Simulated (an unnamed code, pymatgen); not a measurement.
**From a powder pattern to the unit cell**

The list is the powder pattern of one crystalline phase, taken with neutrons of λ = 1.909 Å. Its formula is LiTi. Its calculated density is 2.85 g/cm³.

Simulated with pymatgen: kinematic powder neutron diffraction, constant wavelength, bound coherent scattering lengths of natural elements, Lorentz factor 1/(sin² θ cos θ), nuclear scattering alone; no thermal factor. Listed are lines of intensity 0.5 or more between 10° and 90°.

| 2θ (°) | I |
| --- | --- |
| 35.000 | 7.9 |
| 50.335 | 100.0 |
| 62.777 | 3.9 |
| 73.942 | 28.3 |
| 84.505 | 8.1 |

**Task.** Index the lines, give the cell and say what the absences tell of the space group.

Take 1/d² = (2 sin θ/λ)² for each line. The values are whole multiples N of one number, 0.099250 Å⁻², so the metric is cubic with N = h² + k² + l².

| 2θ (°) | 1/d² (Å⁻²) | N | hkl | a = d√N (Å) |
| --- | --- | --- | --- | --- |
| 35.000 | 0.09925 | 1 | 100 | 3.1742 |
| 50.335 | 0.19850 | 2 | 110 | 3.1742 |
| 62.777 | 0.29775 | 3 | 111 | 3.1742 |
| 73.942 | 0.39700 | 4 | 200 | 3.1742 |
| 84.505 | 0.49625 | 5 | 210 | 3.1742 |

Cell: a = 3.1742 Å; volume 32.0 Å³.

In the true structure no condition holds for general hkl: the lattice is primitive. The space group sets no further condition on zones or rows. Absences alone leave P23, Pm-3, P432, P-43m and Pm-3m; intensities must choose among them.

Z = ρV/(1.6605 M) = 2.85 × 32.0/(1.6605 × 54.81) = 1.00, so Z = 1.

Structure used (LiTi, Pm-3m (no. 221)):

```
site  atom    x    y    z
  1a    Ti    0    0    0
  1b    Li  1/2  1/2  1/2
```

A made-up structure: cell and coordinates come from a PBE relaxation of a made-up starting structure.

Measured cost of the runs behind these results (LiTi), all on 4 threads of Arm Neoverse V2, shared host:

| program | run | level | atoms | k-mesh | cutoff | wall time |
| --- | --- | --- | --- | --- | --- | --- |
| pymatgen | neutron powder pattern | – | – | – | – | 0.98 s |
| unnamed code | cell relaxation | PBE | 2 | 9×9×9 | 420 eV | 2 s |

[Logs are printed without paths, hosts, clocks, repeated set-up lines and the standing remarks that a program may print on its own settings, such as how far it seeks lower states.]

[A formula made up here can match a known compound.]
